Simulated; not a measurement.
```
Lattice dynamics of Ti2CF2 monolayer
1.0
     3.05496    0.00000    0.00000
    -1.52748    2.64567    0.00000
     0.00000    0.00000   33.20000
C Ti F
1 2 2
Direct
  0.00000 0.00000 0.30120
  0.33333 0.66667 0.33543
  0.66667 0.33333 0.26698
  0.66667 0.33333 0.37316
  0.33333 0.66667 0.22925
# method: DFT PBE, scalar-relativistic, plane waves, PAW
# program: unnamed code
# settings of one run: cutoff 420 eV, 20×20×1 k-mesh, 4×4×1 q-mesh, Methfessel-Paxton occupations, smearing width 0.15 eV
# cost: 2 runs, 11 min in all on 8 threads of Intel Xeon 6975P-C (Granite Rapids), shared host (the runs of this entry)
# notes: This run has no spin polarisation, although Ti can carry a moment. Values taken over the cell’s volume include its vacuum. The program’s warnings: symmetry narrowed by fft grid and vibrations at or below zero. With no gap, or one that is small against the smearing, the frequencies hang on the k mesh and the smearing, most of all near Kohn anomalies. In a sheet or slab the interpolated bending branch near Γ is rough, since the rotational sum rule isn’t imposed. The starting cell was built on a prototype and not taken from a measurement. These are harmonic frequencies at zero temperature: [rest of the remark cut]
# space group (within 0.01 Å): P-3m1
# area per atom: 1.62 Å²
# electronic character: no gap on this mesh
# highest optical mode at the zone centre (no LO-TO term): 675 cm⁻¹
# lowest optical zone-centre mode: 193 cm⁻¹
# lowest mode on the q mesh (acoustic modes at Γ apart): 113 cm⁻¹
# highest frequency on the path or at a solved wavevector: 678 cm⁻¹
# zero-point energy per atom: 64.4 meV
# heat capacity at 300 K: 19.6 J/(mol atoms K)
# vibrational entropy at 300 K: 18.4 J/(mol atoms K)
# imaginary modes on the 4×4×1 q mesh: none
```

[Logs are printed without paths, hosts, clocks, repeated set-up lines and the standing remarks that a program may print on its own settings, such as how far it seeks lower states.]

[Hosts, paths, dates, database ids (printed as entryN), source tags and the programs' standing remarks are cut or masked in the printed files.]
